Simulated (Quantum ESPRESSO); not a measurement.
# Band extrema and thermoelectric coefficients of AlGaN2 ([0001] superlattice of 4 + 4 bilayers, cell built by hand), part 2 of 7

Aim: where do the bands of AlGaN2 ([0001] superlattice of 4 + 4 bilayers, cell built by hand) have their extrema, how heavy are electrons and holes, and what Seebeck coefficient follows?

Quantum ESPRESSO 7.5; DFT PBEsol, scalar-relativistic, plane waves, GBRV ultrasoft pseudopotentials.

So far, gap on the ground-state mesh (eV): step 2 (a first look on a coarse mesh) 2.55.

The structure was built from a prototype and need not be the compound's stable phase.

## Step 3: Relaxation

Gaps and masses hang on the geometry, which is therefore relaxed at this level first.

Contents of relax.in:

```
 &control
    calculation='vc-relax',
    prefix='x',
    outdir='./tmp',
    pseudo_dir='./pseudo',
    tprnfor=.true.,
    tstress=.true.,
    forc_conv_thr=2.0d-05,
    etot_conv_thr=1.0d-07,
    nstep=40,
 /
 &system
    ibrav=0,
    nat=16,
    ntyp=3,
    ecutwfc=45.0,
    ecutrho=270.0,
    occupations='fixed',
    nbnd=66,
 /
 &electrons
    conv_thr=1.0d-11,
    mixing_beta=0.7,
    electron_maxstep=100,
 /
 &ions
 /
 &cell
    press_conv_thr=0.1,
 /
ATOMIC_SPECIES
 Ga     69.7230  Ga.upf
 Al     26.9815  Al.upf
 N      14.0070  N.upf
CELL_PARAMETERS angstrom
     3.150000000    0.000000000    0.000000000
    -1.575000000    2.727980000    0.000000000
     0.000000000    0.000000000   20.412000000
ATOMIC_POSITIONS crystal
 Ga     0.333333000   0.666667000   0.000000000
 Ga     0.666667000   0.333333000   0.125000000
 Ga     0.333333000   0.666667000   0.250000000
 Ga     0.666667000   0.333333000   0.375000000
 Al     0.333333000   0.666667000   0.500000000
 Al     0.666667000   0.333333000   0.625000000
 Al     0.333333000   0.666667000   0.750000000
 Al     0.666667000   0.333333000   0.875000000
 N      0.333333000   0.666667000   0.093750000
 N      0.666667000   0.333333000   0.218750000
 N      0.333333000   0.666667000   0.343750000
 N      0.666667000   0.333333000   0.468750000
 N      0.333333000   0.666667000   0.593750000
 N      0.666667000   0.333333000   0.718750000
 N      0.333333000   0.666667000   0.843750000
 N      0.666667000   0.333333000   0.968750000
K_POINTS automatic
 9 9 1 0 0 0
```

The run is started by

```console
$ OMP_NUM_THREADS=1 mpirun -n 4 pw.x -nk 4 -in relax.in > relax.out
```

Output:

```text
[banner, memory and clock lines left out]
Program PWSCF v.7.5

     Message from routine setup:
     using ibrav=0 with symmetry is DISCOURAGED, use correct ibrav instead

     G-vector sticks info

     bravais-lattice index     =            0
     lattice parameter (alat)  =       5.9526  a.u.
     unit-cell volume          =    1183.6789 (a.u.)^3
     number of atoms/cell      =           16
     number of atomic types    =            3
     number of electrons       =       128.00
     number of Kohn-Sham states=           66
     kinetic-energy cutoff     =      45.0000  Ry
     charge density cutoff     =     270.0000  Ry
     scf convergence threshold =      1.0E-11
     mixing beta               =       0.7000
     number of iterations used =            8  plain     mixing
     energy convergence thresh.=      1.0E-07
     force convergence thresh. =      2.0E-05
     press convergence thresh. =      1.0E-01
     Exchange-correlation= SLA  PW   PSX  PSC
                           (   1   4  10   8   0   0   0)
     nstep                     =           40

     celldm(1)=   5.952637  celldm(2)=   0.000000  celldm(3)=   0.000000
     celldm(4)=   0.000000  celldm(5)=   0.000000  celldm(6)=   0.000000

     crystal axes: (cart. coord. in units of alat)
               a(1) = (   1.000000   0.000000   0.000000 )
               a(2) = (  -0.500000   0.866025   0.000000 )
               a(3) = (   0.000000   0.000000   6.480000 )

     reciprocal axes: (cart. coord. in units 2 pi/alat)
               b(1) = (  1.000000  0.577350 -0.000000 )
               b(2) = (  0.000000  1.154701  0.000000 )
               b(3) = (  0.000000 -0.000000  0.154321 )

     PseudoPot. # 1 for Ga read from file:
     ./pseudo/Ga.upf
     Pseudo is Ultrasoft + core correction, Zval = 19.0
     Using radial grid of  871 points,  6 beta functions with:
                l(1) =   0
                l(2) =   0
                l(3) =   1
                l(4) =   1
                l(5) =   2
                l(6) =   2
     Q(r) pseudized with  8 coefficients,  rinner =    1.250   1.250   1.250
                                                       1.250   1.250

     PseudoPot. # 2 for Al read from file:
     ./pseudo/Al.upf
     Pseudo is Ultrasoft + core correction, Zval =  3.0
     Using radial grid of  893 points,  3 beta functions with:
                l(1) =   0
                l(2) =   1
                l(3) =   2
     Q(r) pseudized with  8 coefficients,  rinner =    0.900   0.900   0.900
                                                       0.900   0.900

     PseudoPot. # 3 for N  read from file:
     ./pseudo/N.upf
     Pseudo is Ultrasoft + core correction, Zval =  5.0
     Using radial grid of  729 points,  4 beta functions with:
                l(1) =   0
                l(2) =   0
                l(3) =   1
                l(4) =   1
     Q(r) pseudized with  8 coefficients,  rinner =    0.900   0.900   0.900

     atomic species   valence    mass     pseudopotential
     Ga               19.00    69.72300     Ga( 1.00)
     Al                3.00    26.98150     Al( 1.00)
     N                 5.00    14.00700     N ( 1.00)

      6 Sym. Ops. (no inversion) found

   Cartesian axes

     site n.     atom                  positions (alat units)
         1        Ga     tau(   1) = (  -0.0000005   0.5773506   0.0000000  )
         2        Ga     tau(   2) = (   0.5000005   0.2886748   0.8100000  )
         3        Ga     tau(   3) = (  -0.0000005   0.5773506   1.6200000  )
         4        Ga     tau(   4) = (   0.5000005   0.2886748   2.4300000  )
         5        Al     tau(   5) = (  -0.0000005   0.5773506   3.2400000  )
         6        Al     tau(   6) = (   0.5000005   0.2886748   4.0500000  )
         7        Al     tau(   7) = (  -0.0000005   0.5773506   4.8600000  )
         8        Al     tau(   8) = (   0.5000005   0.2886748   5.6700000  )
         9        N      tau(   9) = (  -0.0000005   0.5773506   0.6075000  )
        10        N      tau(  10) = (   0.5000005   0.2886748   1.4175000  )
        11        N      tau(  11) = (  -0.0000005   0.5773506   2.2275000  )
        12        N      tau(  12) = (   0.5000005   0.2886748   3.0375000  )
        13        N      tau(  13) = (  -0.0000005   0.5773506   3.8475000  )
        14        N      tau(  14) = (   0.5000005   0.2886748   4.6575000  )
        15        N      tau(  15) = (  -0.0000005   0.5773506   5.4675000  )
        16        N      tau(  16) = (   0.5000005   0.2886748   6.2775000  )

     number of k points=    12
                       cart. coord. in units 2pi/alat
        k(    1) = (   0.0000000   0.0000000   0.0000000), wk =   0.0246914
        k(    2) = (   0.0000000   0.1283001   0.0000000), wk =   0.1481481
        k(    3) = (   0.0000000   0.2566001   0.0000000), wk =   0.1481481
        k(    4) = (   0.0000000   0.3849002   0.0000000), wk =   0.1481481
        k(    5) = (   0.0000000   0.5132002   0.0000000), wk =   0.1481481
        k(    6) = (   0.1111111   0.1924501   0.0000000), wk =   0.1481481
        k(    7) = (   0.1111111   0.3207502   0.0000000), wk =   0.2962963
        k(    8) = (   0.1111111   0.4490502   0.0000000), wk =   0.2962963
        k(    9) = (   0.1111111   0.5773503   0.0000000), wk =   0.1481481
        k(   10) = (   0.2222222   0.3849002   0.0000000), wk =   0.1481481
        k(   11) = (   0.2222222   0.5132002   0.0000000), wk =   0.2962963
        k(   12) = (   0.3333333   0.5773503   0.0000000), wk =   0.0493827

     Dense  grid:    88761 G-vectors     FFT dimensions: (  32,  32, 216)

     Smooth grid:    48315 G-vectors     FFT dimensions: (  25,  25, 180)

     Initial potential from superposition of free atoms

     starting charge     123.9905, renormalised to     128.0000
     Starting wfcs are   96 randomized atomic wfcs

     per-process dynamical memory:   107.4 Mb

     Self-consistent Calculation

     iteration #  1     ecut=    45.00 Ry     beta= 0.70
     Davidson diagonalization with overlap
     ethr =  1.00E-02,  avg # of iterations =  7.4

     total energy              =    -506.50581582 Ry
     estimated scf accuracy    <    1537.24624043 Ry

     iteration #  2     ecut=    45.00 Ry     beta= 0.70
     Davidson diagonalization with overlap
     c_bands:  2 eigenvalues not converged
     c_bands:  3 eigenvalues not converged
     ethr =  1.00E-02,  avg # of iterations = 55.3

     total energy              =   -1988.62218180 Ry
     estimated scf accuracy    <   32886.87399728 Ry

     iteration #  3     ecut=    45.00 Ry     beta= 0.70
     Davidson diagonalization with overlap
[...]
10        N      tau(  10) = (   0.4996621   0.2884795   1.4175486  )
        11        N      tau(  11) = (  -0.0000005   0.5769598   2.2446049  )
        12        N      tau(  12) = (   0.4996621   0.2884795   3.0744296  )
        13        N      tau(  13) = (  -0.0000005   0.5769598   3.8599743  )
        14        N      tau(  14) = (   0.4996621   0.2884795   4.6480239  )
        15        N      tau(  15) = (  -0.0000005   0.5769598   5.4360546  )
        16        N      tau(  16) = (   0.4996621   0.2884795   6.2239254  )

     number of k points=    12
                       cart. coord. in units 2pi/alat
        k(    1) = (   0.0000000   0.0000000   0.0000000), wk =   0.0246914
        k(    2) = (  -0.0000000   0.1283869   0.0000000), wk =   0.1481481
        k(    3) = (  -0.0000000   0.2567739   0.0000000), wk =   0.1481481
        k(    4) = (  -0.0000000   0.3851608   0.0000000), wk =   0.1481481
        k(    5) = (  -0.0000000   0.5135478   0.0000000), wk =   0.1481481
        k(    6) = (   0.1111864   0.1925804   0.0000000), wk =   0.1481481
        k(    7) = (   0.1111864   0.3209674   0.0000000), wk =   0.2962963
        k(    8) = (   0.1111864   0.4493543   0.0000000), wk =   0.2962963
        k(    9) = (   0.1111864   0.5777413   0.0000000), wk =   0.1481481
        k(   10) = (   0.2223727   0.3851608   0.0000000), wk =   0.1481481
        k(   11) = (   0.2223727   0.5135478   0.0000000), wk =   0.2962963
        k(   12) = (   0.3335591   0.5777413   0.0000000), wk =   0.0493827

     Dense  grid:    88401 G-vectors     FFT dimensions: (  32,  32, 216)

     Smooth grid:    48003 G-vectors     FFT dimensions: (  25,  25, 180)

     Initial potential from superposition of free atoms

     starting charge     123.9905, renormalised to     128.0000
     Starting wfcs are   96 randomized atomic wfcs

     per-process dynamical memory:   107.3 Mb

     Self-consistent Calculation

[...]
c_bands:  4 eigenvalues not converged
     c_bands:  4 eigenvalues not converged
     c_bands:  3 eigenvalues not converged
[...]
negative rho (up, down):  3.878E-02 0.000E+00

[...]
negative rho (up, down):  2.649E-02 0.000E+00

[...]
negative rho (up, down):  2.183E-03 0.000E+00

[...]
negative rho (up, down):  1.041E-05 0.000E+00

[...]
total energy              =   -1848.55830872 Ry
[...]
iteration # 31     ecut=    45.00 Ry     beta= 0.70
     Davidson diagonalization with overlap
     ethr =  2.82E-11,  avg # of iterations =  3.2

     total energy              =   -1848.55830872 Ry
     estimated scf accuracy    <       0.00000001 Ry

     iteration # 32     ecut=    45.00 Ry     beta= 0.70
     Davidson diagonalization with overlap
     ethr =  8.53E-12,  avg # of iterations =  3.1

     total energy              =   -1848.55830873 Ry
     estimated scf accuracy    <          2.0E-09 Ry

     iteration # 33     ecut=    45.00 Ry     beta= 0.70
     Davidson diagonalization with overlap
     ethr =  1.59E-12,  avg # of iterations =  3.3

     total energy              =   -1848.55830873 Ry
     estimated scf accuracy    <          6.2E-10 Ry

     iteration # 34     ecut=    45.00 Ry     beta= 0.70
     Davidson diagonalization with overlap
     ethr =  4.88E-13,  avg # of iterations =  2.9

     total energy              =   -1848.55830873 Ry
     estimated scf accuracy    <          6.1E-11 Ry

     iteration # 35     ecut=    45.00 Ry     beta= 0.70
     Davidson diagonalization with overlap
     ethr =  1.00E-13,  avg # of iterations =  3.7

     total energy              =   -1848.55830873 Ry
     estimated scf accuracy    <          1.9E-12 Ry

     iteration # 36     ecut=    45.00 Ry     beta= 0.70
     Davidson diagonalization with overlap
     ethr =  1.00E-13,  avg # of iterations =  1.0

     total energy              =   -1848.55830873 Ry
     estimated scf accuracy    <          8.9E-13 Ry

     iteration # 37     ecut=    45.00 Ry     beta= 0.70
     Davidson diagonalization with overlap
     ethr =  1.00E-13,  avg # of iterations =  1.0

     total energy              =   -1848.55830873 Ry
     estimated scf accuracy    <          2.1E-13 Ry

     iteration # 38     ecut=    45.00 Ry     beta= 0.70
     Davidson diagonalization with overlap
     ethr =  1.00E-13,  avg # of iterations =  1.0

     End of self-consistent calculation

          k = 0.0000 0.0000 0.0000 (  6059 PWs)   bands (ev):

[...]
k =-0.0000 0.1284 0.0000 (  6033 PWs)   bands (ev):

[...]
k =-0.0000 0.2568 0.0000 (  6023 PWs)   bands (ev):

[...]
k =-0.0000 0.3852 0.0000 (  6021 PWs)   bands (ev):

[...]
k =-0.0000 0.5135 0.0000 (  6011 PWs)   bands (ev):

[...]
13.4164  13.5829

          k = 0.1112 0.1926 0.0000 (  6065 PWs)   bands (ev):

[...]
13.2898  13.9409

          k = 0.1112 0.3210 0.0000 (  6025 PWs)   bands (ev):

[...]
14.0694  14.3427

          k = 0.1112 0.4494 0.0000 (  6001 PWs)   bands (ev):

[...]
13.9719  14.1290

          k = 0.1112 0.5777 0.0000 (  5984 PWs)   bands (ev):

[...]
13.7535  13.9293

          k = 0.2224 0.3852 0.0000 (  5996 PWs)   bands (ev):

[...]
14.7698  14.8103

          k = 0.2224 0.5135 0.0000 (  5978 PWs)   bands (ev):

[...]
14.1740  14.5959

          k = 0.3336 0.5777 0.0000 (  5922 PWs)   bands (ev):

   -83.3791 -83.3741 -83.3740 -83.2534 -83.2475 -83.2474 -83.1294 -83.1239
   -83.1238 -83.0175 -83.0150 -83.0149  -5.8170  -5.6935  -5.5716  -5.2778
    -4.8458  -4.1845  -4.0792  -4.0379  -3.9964  -3.9865  -3.9490  -3.9430
    -3.9068  -3.8627  -3.8539  -3.8258  -3.8175  -3.7714  -3.7490  -3.7136
    -3.6746  -3.6478  -3.6313  -3.3281  -2.1602  -2.0314  -1.9615  -1.9080
     3.0444   3.1597   3.5101   3.5454   3.7722   4.0247   4.0773   4.1063
     4.1807   4.6419   4.6652   4.8801   4.9032   5.8540   5.8571   6.2418
     6.2591   6.3764   7.0672   7.1038   7.1241   7.1254   7.8563   7.8759
    13.8681  14.7117

     highest occupied, lowest unoccupied level (ev):     9.3077   11.7265

!    total energy              =   -1848.55830873 Ry
     estimated scf accuracy    <          4.1E-14 Ry

     The total energy is the sum of the following terms:
     one-electron contribution =   -3935.33500387 Ry
     hartree contribution      =    2035.24504923 Ry
     xc contribution           =    -253.07027060 Ry
     ewald contribution        =     304.60191651 Ry

     convergence has been achieved in  38 iterations

     Forces acting on atoms (cartesian axes, Ry/au):

[...]
atom    9 type  3   force =     0.00000000   -0.00000000   -0.00000102
     atom   10 type  3   force =    -0.00000000    0.00000000    0.00001734
     atom   11 type  3   force =     0.00000000   -0.00000000    0.00001317
     atom   12 type  3   force =     0.00000000   -0.00000000   -0.00001268
     atom   13 type  3   force =    -0.00000000    0.00000000   -0.00000412
     atom   14 type  3   force =    -0.00000000    0.00000000    0.00000195
     atom   15 type  3   force =    -0.00000000    0.00000000   -0.00000787
     atom   16 type  3   force =    -0.00000000    0.00000000   -0.00000114

     Total force =     0.000035     Total SCF correction =     0.000002

     Computing stress (Cartesian axis) and pressure

          total   stress  (Ry/bohr**3)                   (kbar)     P=       -0.04
  -0.00000018   0.00000000   0.00000000           -0.03        0.00        0.00
   0.00000000  -0.00000018  -0.00000000            0.00       -0.03       -0.00
   0.00000000  -0.00000000  -0.00000047            0.00       -0.00       -0.07

     XML data file, charge density, pseudopotentials, collected wavefunctions
```

The job ended after 16 min (4 MPI ranks of Arm Neoverse V1, shared host; peak memory 0.23 GiB).

Relaxation path:

```csv
step,energy less that of the first step (eV),largest force (eV/Å),volume (Å³)
1,0.0000,1.1737,175.40
2,-0.0412,0.5321,175.03
3,-0.0663,0.3276,174.80
4,-0.0872,0.3465,174.74
5,-0.1066,0.3480,174.73
6,-0.1244,0.2667,174.74
7,-0.1376,0.1592,174.74
8,-0.1432,0.0642,174.74
9,-0.1444,0.0434,174.72
10,-0.1445,0.0207,174.72
11,-0.1446,0.0127,174.71
12,-0.1446,0.0054,174.72
13,-0.1446,0.0016,174.72
14,-0.1446,0.0006,174.72
15,-0.1446,0.0004,174.72
16,-0.1421,0.0004,174.72
```

```csv
"conventional cell, symmetrised",before,after,change
a (Å),3.150,3.148,-0.1 %
b (Å),3.150,3.148,-0.1 %
c (Å),20.412,20.360,-0.3 %
volume (Å³/atom),10.96,10.92,-0.4 %
```

The atoms that moved most (Å, as changes of fractional coordinates times the final cell):

```csv
atom,dx,dy,dz,length
N12,0.000,0.000,0.141,0.141
N16,0.000,0.000,-0.118,0.118
Al8,0.000,0.000,-0.108,0.108
Ga1,0.000,0.000,-0.098,0.098
Ga4,0.000,0.000,0.085,0.085
Al5,0.000,0.000,0.081,0.081
N11,0.000,0.000,0.072,0.072
N13,0.000,0.000,0.070,0.070
```

Final coordinates:

```cif
data_structure
_symmetry_space_group_name_H-M 'P 1'
_symmetry_Int_Tables_number 1
_cell_length_a 3.1479
_cell_length_b 3.1479
_cell_length_c 20.3597
_cell_angle_alpha 90.000
_cell_angle_beta 90.000
_cell_angle_gamma 120.000
_cell_volume 174.72
loop_
_atom_site_label
_atom_site_type_symbol
_atom_site_fract_x
_atom_site_fract_y
_atom_site_fract_z
_atom_site_occupancy
Ga1 Ga 0.33333 0.66667 0.99520 1
Ga2 Ga 0.66667 0.33333 0.12311 1
Ga3 Ga 0.33333 0.66667 0.25107 1
Ga4 Ga 0.66667 0.33333 0.37920 1
Al5 Al 0.33333 0.66667 0.50396 1
Al6 Al 0.66667 0.33333 0.62595 1
Al7 Al 0.33333 0.66667 0.74786 1
Al8 Al 0.66667 0.33333 0.86969 1
N9 N 0.33333 0.66667 0.09136 1
N10 N 0.66667 0.33333 0.21932 1
N11 N 0.33333 0.66667 0.34728 1
N12 N 0.66667 0.33333 0.47567 1
N13 N 0.33333 0.66667 0.59720 1
N14 N 0.66667 0.33333 0.71913 1
N15 N 0.33333 0.66667 0.84105 1
N16 N 0.66667 0.33333 0.96295 1
```

Numbers from this step:

| Item | Value |
| --- | --- |
| free energy | -25150.9171 eV |
| energy per atom | -1571.9323 eV |
| volume per atom | 10.92 Å³ |
| pressure | -0.004333 GPa |
| gap on the ground-state mesh | 2.419 eV |

The relaxation ends with a largest force of 4.5e-4 eV/Å.

(Continued in part 3 of 7.)

[Launcher and loader lines and one remark on files are left out of these logs.]

[Logs are printed without paths, hosts, clocks, repeated set-up lines and the standing remarks that a program may print on its own settings, such as how far it seeks lower states.]

[Hosts, paths, dates, database ids (printed as entryN), source tags and the programs' standing remarks are cut or masked in the printed files.]
